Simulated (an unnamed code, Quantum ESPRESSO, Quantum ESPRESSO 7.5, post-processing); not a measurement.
## 1T-NiSe2, layer by layer

Aim: screening, gap and ionisation potential of 1T-NiSe2 against the number of layers.

Method: plane-wave DFT, PBEsol, GBRV ultrasoft pseudopotentials (geometry by the unnamed code with PAW datasets; geometry under PBE and PBE-D3(BJ)), in Quantum ESPRESSO 7.5.

This is a report of a sequence of runs, with most program output left out.

## Step 1: Starting point

The cell holds 3 atoms: 2 Se and 1 Ni. Its edges and angles: a = 3.550 Å, b = 3.550 Å, c = 19.241 Å, α = 90.0°, β = 90.0°, γ = 120.0°. It derives from NiSe2. Vacuum lies along c.

This run has no spin polarisation, although Ni can carry a moment. A spin-polarised state was not tried and may lie lower.

## Step 2: Relaxation with the unnamed code, 1 layer

A relaxation in the unnamed code fixes the structure of this slab for the runs on it.

File input.yaml:

```yaml
crystal:
  lattice:
    - [3.55, 0.0, 0.0]
    - [-1.775, 3.0743901834, 0.0]
    - [0.0, 0.0, 19.2414840322]
  atoms:
    - { symbol: Se, position: [0.6666666667, 0.3333333333, 0.4417538681] }
    - { symbol: Ni, position: [0.0, 0.0, 0.5] }
    - { symbol: Se, position: [0.3333333333, 0.6666666667, 0.5582461319] }
kpoints:
  mp_grid: { grid: [12, 12, 1] }
hamiltonian:
  xc: pbe
scf:
  occupations: { method: fermi_dirac, width: 0.05 }
  convergence: { dr2_threshold: 1.0e-08 }
efield:
  axis: 3
  dipole_correction: true
  ramp_position: 0.97
  ramp_width: 0.04
relax:
  f_tol: 0.01
  cell: { fix: [c, alpha, beta] }
output:
  write_potential: true
  write_density: true
  volumetric_format: npy
```

Launch:

```sh
$ dft run input.yaml --threads 4 --pin off --max-ram 16384MiB --backend cpu --events-out ev --progress --plain --runs-dir out
```

It took 14 s on 4 threads of Arm Neoverse V1, shared host; peak memory 0.54 GiB.

Step by step:

| step | energy less that of the first step (eV) | largest force component (eV/Å) | pressure (GPa) | volume (Å³) |
| --- | --- | --- | --- | --- |
| 1 | 0.0000 | 1.3207 | 1.82 | 210.00 |
| 2 | -0.1434 | 0.0492 | 0.17 | 204.71 |
| 3 | -0.1474 | 0.0008 | 0.09 | 207.15 |
| 4 | -0.1478 | 0.0078 | 0.01 | 208.38 |
| 5* | -0.1478 | 0.0078 | 0.01 | 208.38 |

Relaxation steps marked * repeat the geometry before them on a plane-wave basis chosen anew for their cell, so energy and pressure can jump there.

Forces are held to the 6 operations that the run works with; a distortion that breaks them can't arise in this run.

| cell as run | before | after | change |
| --- | --- | --- | --- |
| a (Å) | 3.550 | 3.536 | -0.4 % |
| b (Å) | 3.550 | 3.536 | -0.4 % |

The atoms that moved most (Å, along periodic axes as changes of fractional coordinates times the final cell, across vacuum about the mean position):

| atom | dx | dy | dz | length |
| --- | --- | --- | --- | --- |
| Se1 | 0.000 | 0.000 | -0.121 | 0.121 |
| Se3 | 0.000 | 0.000 | 0.121 | 0.121 |

Final coordinates:

```xyz
3
Lattice="3.5363 0.0000 0.0000 -1.7681 3.0625 0.0000 0.0000 0.0000 19.2415" Properties=species:S:1:pos:R:3
Se    1.7681    1.0208    8.3787
Ni    0.0000    0.0000    9.6207
Se    0.0000    2.0417   10.8628
```

Read from the output:

| Item | Value |
| --- | --- |
| free energy | -16778.6139 eV |
| energy at zero smearing | -16778.6125 eV |
| smearing term TS | 0.002699 eV |
| Fermi energy | -0.5898 eV |
| gap by band count | 0.2415 eV |
| symmetry operations | 6 |
| dipole along the normal | -2.11e-5 e·Å |
| vacuum level at the upper face over a Fermi level inside the gap | 4.950 eV |
| vacuum level at the lower face over a Fermi level inside the gap | 4.950 eV |

## Step 3: Self-consistent run, 1 layer: no field

The zero-field run is the reference. tefield and dipfield are on already, so that all runs share k-points and boundary.

Level of this step: plane-wave DFT, PBEsol, GBRV ultrasoft pseudopotentials (Quantum ESPRESSO 7.5).

File n1.f0.in:

```
&control
  prefix = 'n1.f0'
  outdir = './out'
  pseudo_dir = './pseudo'
  calculation = 'scf'
  tprnfor = .true.
  tefield = .true.
  dipfield = .true.
/
&system
  ibrav = 0
  nat = 3
  ntyp = 2
  ecutwfc = 40
  ecutrho = 200
  occupations = 'smearing'
  smearing = 'fd'
  degauss = 0.004
  edir = 3
  emaxpos = 0.97
  eopreg = 0.04
  eamp = 0.0
  nbnd = 19
/
&electrons
  conv_thr = 1e-09
  mixing_beta = 0.4
  electron_maxstep = 120
  mixing_mode = 'plain'
/
ATOMIC_SPECIES
  Se  78.9710  se_pbesol_v1.uspp.F.UPF
  Ni  58.6934  ni_pbesol_v1.4.uspp.F.UPF
CELL_PARAMETERS angstrom
  3.53627978094066 -0.00000000000000 -0.00000000000000
  -1.76813989047033 3.06250812518388 -0.00000000000000
  -0.00000000000000 -0.00000000000000 19.24148403220000
ATOMIC_POSITIONS crystal
  Se  0.666666666667 0.333333333333 0.435450465745
  Ni  0.000000000000 0.000000000000 0.500000007621
  Se  0.333333333333 0.666666666667 0.564549526633
K_POINTS automatic
  12 12 1 0 0 0
```

Launch:

```sh
$ OMP_NUM_THREADS=1 mpirun -n 4 pw.x -nk 4 -in n1.f0.in > n1.f0.out
```

This step gave:

* free energy: -5846.9424 eV
* energy at zero smearing: -5846.9403 eV
* Fermi energy: -1.235 eV
* dipole along the normal: 0 e·Å
* valence top, on the run's zero: -1.294 eV
* conduction bottom, on the run's zero: -1.080 eV
* gap by band count: 0.2139 eV

The run needed 22 iterations to bring the estimated error under 1e-09 Ry; the largest force on any atom, held or free, is 0.41 eV/Å.

## Step 4: Electrostatic potential, 1 layer

The vacuum level is read from the electrostatic potential (plot_num = 11), averaged over planes.

File n1.f0.pot.in:

```
&inputpp
  prefix = 'n1.f0'
  outdir = './out'
  filplot = 'n1.f0.pot.dat'
  plot_num = 11
/
```

Launch:

```sh
$ OMP_NUM_THREADS=1 mpirun -n 4 pp.x -in n1.f0.pot.in > n1.f0.pot.out
```

This step gave:

| Property | Result |
| --- | --- |
| slope of the potential above | 8.33e-5 eV/Å |
| upper vacuum line continued to the top atoms, over the valence top | 5.070 eV |
| slope of the potential below | -7.78e-5 eV/Å |
| lower vacuum line continued to the bottom atoms, over the valence top | 5.070 eV |
| vacuum level at the upper face over the valence top of the mesh | 5.070 eV |
| vacuum level at the lower face over the valence top of the mesh | 5.070 eV |

Electrostatic potential energy of an electron, with the sawtooth; zero at the highest filled level of the SCF mesh. Table of potential energy, planar mean by z:

z (Å), potential energy, planar mean (eV) and a bar from the least value:
```
      0.0        5.1 ##############################
      0.5        5.1 ##############################
      1.0        5.1 ##############################
      1.5        5.1 ##############################
      2.0        5.1 ##############################
      2.5        5.1 ##############################
      3.0        5.1 ##############################
      3.5        5.1 ##############################
      4.0        5.1 ##############################
      4.5        5.1 ##############################
      5.0        5.1 ##############################
      5.5        5.1 ##############################
      6.0        5.0 ##############################
      6.5        4.9 ##############################
      7.0        4.2 #############################
      7.5        1.5 ########################
      8.0       -8.4 #########
      8.5      -13.7 
      9.0       -7.3 ##########
      9.5      -11.7 ###
     10.0       -8.5 ########
     10.5      -10.6 #####
     11.0      -13.1 #
     11.5       -2.2 ##################
     12.0        3.4 ###########################
     12.5        4.7 #############################
     13.0        5.0 ##############################
     13.5        5.0 ##############################
     14.0        5.1 ##############################
     14.5        5.1 ##############################
     15.0        5.1 ##############################
     15.5        5.1 ##############################
     16.0        5.1 ##############################
     16.5        5.1 ##############################
     17.0        5.1 ##############################
     17.5        5.1 ##############################
     18.0        5.1 ##############################
     18.5        5.1 ##############################
     19.0        5.1 ##############################
```

## Step 5: Self-consistent run, 1 layer: field 0.1 V/Å

eamp is the field in Hartree atomic units (1 a.u. = 51.42 V/Å). With dipfield on, it is the field in the vacuum beside an isolated sheet. The run starts from the density of the one before.

n1.f1.in, as its differences from the input of step 3:

```diff
@@ -1,3 +1,3 @@
 &control
-  prefix = 'n1.f0'
+  prefix = 'n1.f1'
   outdir = './out'
@@ -21,3 +21,3 @@
   eopreg = 0.04
-  eamp = 0.0
+  eamp = 0.00194469
   nbnd = 19
@@ -29,2 +29,3 @@
   mixing_mode = 'plain'
+  startingpot = 'file'
 /
```

Launch:

```sh
$ cp -r out/n1.f0.save out/n1.f1.save
$ OMP_NUM_THREADS=1 mpirun -n 4 pw.x -nk 4 -in n1.f1.in > n1.f1.out
```

This step gave:

* free energy: -5846.9438 eV
* energy at zero smearing: -5846.9417 eV
* Fermi energy: -1.221 eV
* dipole along the normal: 0.02936 e·Å
* valence top, on the run's zero: -1.280 eV
* conduction bottom, on the run's zero: -1.067 eV
* gap by band count: 0.2138 eV

## Step 6: Electrostatic potential, 1 layer

File n1.f1.pot.in:

```
&inputpp
  prefix = 'n1.f1'
  outdir = './out'
  filplot = 'n1.f1.pot.dat'
  plot_num = 11
/
```

Launch:

```sh
$ OMP_NUM_THREADS=1 mpirun -n 4 pp.x -in n1.f1.pot.in > n1.f1.pot.out
```

Numbers from this step:

- slope of the potential above: 0.1001 eV/Å
- upper vacuum line continued to the top atoms, over the valence top: 4.950 eV
- slope of the potential below: 0.09991 eV/Å
- lower vacuum line continued to the bottom atoms, over the valence top: 5.192 eV

The slope in the vacuum is 0.100 eV/Å for an applied 0.10 V/Å, as it should be.

## Step 7: Bands along a path, 1 layer: no field

The density is frozen and the levels are solved along a path.

n1.f0.bands.in, as its differences from the input of step 5:

```diff
@@ -1,7 +1,6 @@
 &control
-  prefix = 'n1.f1'
+  prefix = 'n1.f0.bands'
   outdir = './out'
   pseudo_dir = './pseudo'
-  calculation = 'scf'
-  tprnfor = .true.
+  calculation = 'bands'
   tefield = .true.
@@ -21,3 +20,3 @@
   eopreg = 0.04
-  eamp = 0.00194469
+  eamp = 0.0
   nbnd = 19
@@ -25,7 +24,6 @@
 &electrons
-  conv_thr = 1e-09
+  conv_thr = 1e-07
   mixing_beta = 0.4
   electron_maxstep = 120
-  mixing_mode = 'plain'
-  startingpot = 'file'
+  mixing_mode = 'local-TF'
 /
@@ -42,3 +40,7 @@
   Se  0.333333333333 0.666666666667 0.564549526633
-K_POINTS automatic
-  12 12 1 0 0 0
+K_POINTS crystal_b
+4
+  0.0000000000 0.0000000000 0.0000000000 12
+  0.5000000000 0.0000000000 0.0000000000 12
+  0.3333333333 0.3333333333 0.0000000000 12
+  0.0000000000 0.0000000000 0.0000000000 1
```

Launch:

```sh
$ cp -r out/n1.f0.save out/n1.f0.bands.save
$ cp out/n1.f0.xml out/n1.f0.bands.xml
$ OMP_NUM_THREADS=1 mpirun -n 4 pw.x -nk 4 -in n1.f0.bands.in > n1.f0.bands.out
```

Read from the output:

| Item | Value |
| --- | --- |
| dipole along the normal | 0 e·Å |
| valence top, on the run's zero | -1.294 eV |
| conduction bottom, on the run's zero | -1.138 eV |
| gap by band count | 0.1564 eV |

Band numbers count within the set of bands kept for display. The electronic bands at the labelled points (eV, zero at the highest filled level of the SCF mesh; v1 is the highest filled band, c1 the lowest empty one):

| point | v4 | v3 | v2 | v1 | c1 | c2 | c3 | c4 |
| --- | --- | --- | --- | --- | --- | --- | --- | --- |
| Γ | -1.62 | -0.90 | 0.00 | 0.00 | 1.55 | 1.55 | 4.22 | 4.63 |
| halfway | -2.14 | -1.40 | -0.92 | -0.70 | 0.23 | 1.41 | 5.08 | 5.43 |
| M | -2.22 | -2.20 | -2.00 | -1.99 | 0.91 | 1.37 | 4.33 | 6.08 |
| halfway | -2.47 | -2.22 | -1.76 | -1.61 | 0.60 | 0.87 | 5.43 | 7.23 |
| K | -3.02 | -2.29 | -1.64 | -1.64 | 0.51 | 0.51 | 6.04 | 7.73 |
| halfway | -2.15 | -1.50 | -1.46 | -0.53 | 0.51 | 0.77 | 5.59 | 5.62 |
| Γ | -1.62 | -0.90 | 0.00 | 0.00 | 1.55 | 1.55 | 4.22 | 4.63 |

An edge by band count lies at the Fermi level or within reach of the smearing, so that band is partly filled.

Along this path the valence top lies at Γ and the conduction bottom between Γ and M.

## Step 8: Polarisability from the dipole between 0 and 0.1 V/A, 1 layer

Read from the output:

```
change of slope in the vacuum : 0.09999 eV/Å
polarisability a cell         : 4.228 Å³
sheet polarisability 4πα/A    : 4.906 Å
```

The change of the potential energy, second field less first by z:

| z (Å) | change of the potential energy, second field less first (eV) |
| --- | --- |
| 0 | -0.358 |
| 1 | -0.616 |
| 2 | -0.516 |
| 3 | -0.416 |
| 4 | -0.316 |
| 5 | -0.217 |
| 6 | -0.120 |
| 7 | -0.0387 |
| 8 | -0.00484 |
| 9 | 3.8e-4 |
| 10 | -3.5e-4 |
| 11 | 0.00201 |
| 12 | 0.0254 |
| 13 | 0.0987 |
| 14 | 0.194 |
| 15 | 0.294 |
| 16 | 0.393 |
| 17 | 0.493 |
| 18 | 0.593 |
| 19 | 0.0679 |

## Step 9: Geometry from the unnamed code, 2 layers

Level of this step: plane-wave DFT, PBE-D3(BJ), unnamed-code PAW (unnamed code).

System of this step: 1T-NiSe2, 2 layers, AA stacking. The cell holds 6 atoms: 4 Se and 2 Ni. Its edges and angles: a = 3.550 Å, b = 3.550 Å, c = 24.783 Å, α = 90.0°, β = 90.0°, γ = 120.0°. It derives from NiSe2. Vacuum lies along c.

input.yaml, the sections that differ from step 2:

```yaml
crystal:
  lattice:
    - [3.55, 0.0, 0.0]
    - [-1.775, 3.0743901834, 0.0]
    - [0.0, 0.0, 24.7829680644]
  atoms:
    - { symbol: Se, position: [0.6666666667, 0.3333333333, 0.3429774827] }
    - { symbol: Ni, position: [0.0, 0.0, 0.3881997504] }
    - { symbol: Se, position: [0.3333333333, 0.6666666667, 0.4334220181] }
    - { symbol: Se, position: [0.6666666667, 0.3333333333, 0.5665779819] }
    - { symbol: Ni, position: [0.0, 0.0, 0.6118002496] }
    - { symbol: Se, position: [0.3333333333, 0.6666666667, 0.6570225173] }
hamiltonian:
  xc: pbe
  dispersion: d3bj
# kpoints, scf, efield, relax, output: as in step 2
```

Launch:

```sh
$ dft run input.yaml --threads 4 --pin off --max-ram 16384MiB --backend cpu --events-out ev --progress --plain --runs-dir out
```

Run time: 66 s. Hardware: 4 threads; peak memory 0.77 GiB; 4.3 min of CPU time.

The steps of the relaxation:

| step | energy less that of the first step (eV) | largest force component (eV/Å) | pressure (GPa) | volume (Å³) |
| --- | --- | --- | --- | --- |
| 1 | 0.0000 | 1.3102 | 1.96 | 270.48 |
| 2 | -0.3459 | 0.2302 | -0.09 | 262.78 |
| 3 | -0.4441 | 0.1604 | -0.15 | 262.29 |
| 4 | -0.4662 | 0.0538 | -0.28 | 266.81 |
| 5 | -0.4286 | 0.3960 | 0.43 | 264.84 |
| 6 | -0.4750 | 0.0604 | 0.15 | 266.57 |
| 7 | -0.4756 | 0.0032 | 0.00 | 266.94 |
| 8* | -0.4754 | 0.0032 | 0.00 | 266.94 |

Relaxation steps marked * repeat the geometry before them on a plane-wave basis chosen anew for their cell, so energy and pressure can jump there. Relaxation step 5 was tried and not accepted.

| cell as run | before | after | change |
| --- | --- | --- | --- |
| a (Å) | 3.550 | 3.527 | -0.7 % |
| b (Å) | 3.550 | 3.527 | -0.7 % |

The atoms that moved most (Å, along periodic axes as changes of fractional coordinates times the final cell, across vacuum about the mean position):

| atom | dx | dy | dz | length |
| --- | --- | --- | --- | --- |
| Se3 | 0.000 | 0.000 | 0.485 | 0.485 |
| Se4 | 0.000 | 0.000 | -0.485 | 0.485 |
| Ni5 | 0.000 | 0.000 | -0.386 | 0.386 |
| Ni2 | 0.000 | 0.000 | 0.386 | 0.386 |
| Se6 | 0.000 | 0.000 | -0.250 | 0.250 |
| Se1 | 0.000 | 0.000 | 0.250 | 0.250 |

The relaxed structure:

```xyz
6
Lattice="3.5267 0.0000 0.0000 -1.7633 3.0542 0.0000 0.0000 0.0000 24.7830" Properties=species:S:1:pos:R:3
Se    1.7633    1.0181    8.7497
Ni    0.0000    0.0000   10.0070
Se    0.0000    2.0361   11.2262
Se    1.7633    1.0181   13.5568
Ni    0.0000    0.0000   14.7759
Se    0.0000    2.0361   16.0332
```

Read from the output:

| Item | Value |
| --- | --- |
| free energy | -33559.3220 eV |
| energy at zero smearing | -33559.3102 eV |
| smearing term TS | 0.02353 eV |
| Fermi energy | 1.777 eV |
| work function of the upper face | 5.065 eV |
| work function of the lower face | 5.065 eV |
| dipole along the normal | 1.89e-5 e·Å |

## Step 10: SCF with pw.x, 2 layers: no field

Level of this step: plane-wave DFT, PBEsol, GBRV ultrasoft pseudopotentials (Quantum ESPRESSO 7.5).

File n2.f0.in:

```
&control
  prefix = 'n2.f0'
  outdir = './out'
  pseudo_dir = './pseudo'
  calculation = 'scf'
  tprnfor = .true.
  tefield = .true.
  dipfield = .true.
/
&system
  ibrav = 0
  nat = 6
  ntyp = 2
  ecutwfc = 40
  ecutrho = 200
  occupations = 'smearing'
  smearing = 'fd'
  degauss = 0.004
  edir = 3
  emaxpos = 0.97
  eopreg = 0.04
  eamp = 0.0
  nbnd = 34
/
&electrons
  conv_thr = 1e-09
  mixing_beta = 0.4
  electron_maxstep = 120
  mixing_mode = 'plain'
/
ATOMIC_SPECIES
  Se  78.9710  se_pbesol_v1.uspp.F.UPF
  Ni  58.6934  ni_pbesol_v1.4.uspp.F.UPF
CELL_PARAMETERS angstrom
  3.52668815107426 0.00000000000000 -0.00000000000000
  -1.76334407553713 3.05420153005588 0.00000000000000
  -0.00000000000000 0.00000000000000 24.78296806440000
ATOMIC_POSITIONS crystal
  Se  0.666666666667 0.333333333333 0.353054224979
  Ni  0.000000000000 -0.000000000000 0.403786761684
  Se  0.333333333333 0.666666666667 0.452978795583
  Se  0.666666666667 0.333333333333 0.547021216853
  Ni  -0.000000000000 0.000000000000 0.596213237529
  Se  0.333333333333 0.666666666667 0.646945763372
K_POINTS automatic
  12 12 1 0 0 0
```

Launch:

```sh
$ OMP_NUM_THREADS=1 mpirun -n 4 pw.x -nk 4 -in n2.f0.in > n2.f0.out
```

Read from the output:

```
free energy                          : -11694.1920 eV
energy at zero smearing              : -11694.1776 eV
Fermi energy                         : 0.7963 eV
dipole along the normal              : 8.33e-5 e·Å
valence top, on the run's zero       : 1.542 eV
conduction bottom, on the run's zero : 0.7356 eV
```

By band count these two levels touch or overlap: there is no gap, and they are no band edges.

## Step 11: Potential by pp.x, 2 layers

File n2.f0.pot.in:

```
&inputpp
  prefix = 'n2.f0'
  outdir = './out'
  filplot = 'n2.f0.pot.dat'
  plot_num = 11
/
```

Launch:

```sh
$ OMP_NUM_THREADS=1 mpirun -n 4 pp.x -in n2.f0.pot.in > n2.f0.pot.out
```

Read from the output:

- work function of the upper face: 5.131 eV
- slope of the potential above: 8.70e-5 eV/Å
- upper vacuum line continued to the top atoms, over the Fermi level: 5.131 eV
- work function of the lower face: 5.133 eV
- slope of the potential below: -7.61e-5 eV/Å
- lower vacuum line continued to the bottom atoms, over the Fermi level: 5.132 eV

## Step 12: SCF with pw.x, 2 layers: field 0.1 V/Å

n2.f1.in, as its differences from the input of step 10:

```diff
@@ -1,3 +1,3 @@
 &control
-  prefix = 'n2.f0'
+  prefix = 'n2.f1'
   outdir = './out'
@@ -21,3 +21,3 @@
   eopreg = 0.04
-  eamp = 0.0
+  eamp = 0.00194469
   nbnd = 34
@@ -29,2 +29,3 @@
   mixing_mode = 'plain'
+  startingpot = 'file'
 /
```

Launch:

```sh
$ cp -r out/n2.f0.save out/n2.f1.save
$ OMP_NUM_THREADS=1 mpirun -n 4 pw.x -nk 4 -in n2.f1.in > n2.f1.out
```

Numbers from this step:

| Quantity | Value |
| --- | --- |
| free energy | -11694.1949 eV |
| energy at zero smearing | -11694.1805 eV |
| Fermi energy | 0.8109 eV |
| dipole along the normal | 0.05754 e·Å |
| valence top, on the run's zero | 1.557 eV |
| conduction bottom, on the run's zero | 0.7504 eV |

By band count these two levels touch or overlap: there is no gap, and they are no band edges.

## Step 13: Electrostatic potential, 2 layers

File n2.f1.pot.in:

```
&inputpp
  prefix = 'n2.f1'
  outdir = './out'
  filplot = 'n2.f1.pot.dat'
  plot_num = 11
/
```

Launch:

```sh
$ OMP_NUM_THREADS=1 mpirun -n 4 pp.x -in n2.f1.pot.in > n2.f1.pot.out
```

Numbers from this step:

| Quantity | Value |
| --- | --- |
| slope of the potential above | 0.1001 eV/Å |
| upper vacuum line continued to the top atoms, over the Fermi level | 5.013 eV |
| slope of the potential below | 0.09991 eV/Å |
| lower vacuum line continued to the bottom atoms, over the Fermi level | 5.252 eV |

The slope in the vacuum is 0.100 eV/Å for an applied 0.10 V/Å, as it should be.

(Continued in part 2 of 2.)

[Logs are printed without paths, hosts, clocks, repeated set-up lines and the standing remarks that a program may print on its own settings, such as how far it seeks lower states.]

[Hosts, paths, dates, database ids (printed as entryN), source tags and the programs' standing remarks are cut or masked in the printed files.]

[Maps of the electrostatic potential energy from the unnamed code leave out the sawtooth potential of an applied field or a dipole correction, so their vacuum need not be flat; planar profiles and work functions include it.]
